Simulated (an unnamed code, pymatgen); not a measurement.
# Indexing a powder pattern

The list is the powder pattern of one crystalline phase, taken with Cu Kα (mean) X-rays, λ = 1.54184 Å. It contains Rb and Ti.

The pattern is calculated, not measured: kinematic powder X-ray diffraction, neutral independent atoms without anomalous dispersion, Lorentz-polarisation factor of an unpolarised beam without monochromator (pymatgen; isotropic B of 0.29 Å² (Rb) and 0.32 Å² (Ti)). Listed are lines of intensity 2 or more between 0° and 65°.

```
2θ (°)      I
23.605   58.5
26.254  100.0
35.594   39.3
37.469   37.0
44.202   44.6
44.765   10.0
52.638   12.1
54.030   11.7
59.299   34.4
59.756    8.2
61.040   15.7
63.048    3.5
```

Q: What are the crystal system, the lattice parameters and the possible space groups?

The lines index on tetragonal axes, where 1/d² = (h² + k²)/a² + l²/c². Least squares over the listed lines gives 1/a² = 0.021697 and 1/c² = 0.048699 Å⁻².

```
2θ (°)  1/d² obs  hkl  1/d² calc
23.605   0.07039  101    0.07040
26.254   0.08679  200    0.08679
35.594   0.15719  211    0.15718
37.469   0.17358  220    0.17358
44.202   0.23818  112    0.23819
44.765   0.24398  301    0.24397
52.638   0.33076  321    0.33076
54.030   0.34715  400    0.34715
59.299   0.41177  312    0.41177
59.756   0.41755  411    0.41755
61.040   0.43394  420    0.43394
63.048   0.45999  103    0.45998
```

Cell: a = 6.7889 Å, c = 4.5315 Å; volume 208.9 Å³.

All indices obey h+k+l=2n, so the lattice is body-centred (I). The space group sets no further condition on zones or rows. Absences alone leave I4, I-4, I4/m, I422, I4mm, I-4m2, I-42m and I4/mmm; intensities must choose among them. The listed lines don't settle it: they also obey conditions that the true group lacks (for one, hk0: k=2n; hhl: 2h+l=4n), since the lines that break them are weak, overlapped or out of range. Groups such as I4_1/amd, I4_1md, I-42d, I4_1/a, I4_1 and I4_122, each with conditions of its own, can't be excluded from this list.

The lines alone don't give the cell's content. In the model, 2 formula units of RbTi2 fill the cell, 34.8 Å³ a site, density 2.88 g/cm³.

Structure used (RbTi2, I4/mmm (no. 139)):

| site | atom | x | y | z |
| --- | --- | --- | --- | --- |
| 2b | Rb | 0 | 0 | 1/2 |
| 4d | Ti | 0 | 1/2 | 3/4 |

A made-up structure: cell and coordinates come from a r2SCAN relaxation of a made-up starting structure.

Run times and hardware (RbTi2), all on 4 threads of AMD EPYC 9R45 (Zen 5), shared host:

| program | run | level | atoms | k-mesh | cutoff | wall time |
| --- | --- | --- | --- | --- | --- | --- |
| pymatgen | X-ray powder pattern | – | – | – | – | 0.8 s |
| unnamed code | cell relaxation | r2SCAN | 3 | 7×7×7 | 500 eV | 23 s |

[Logs are printed without paths, hosts, clocks, repeated set-up lines and the standing remarks that a program may print on its own settings, such as how far it seeks lower states.]

[A formula made up here can match a known compound.]
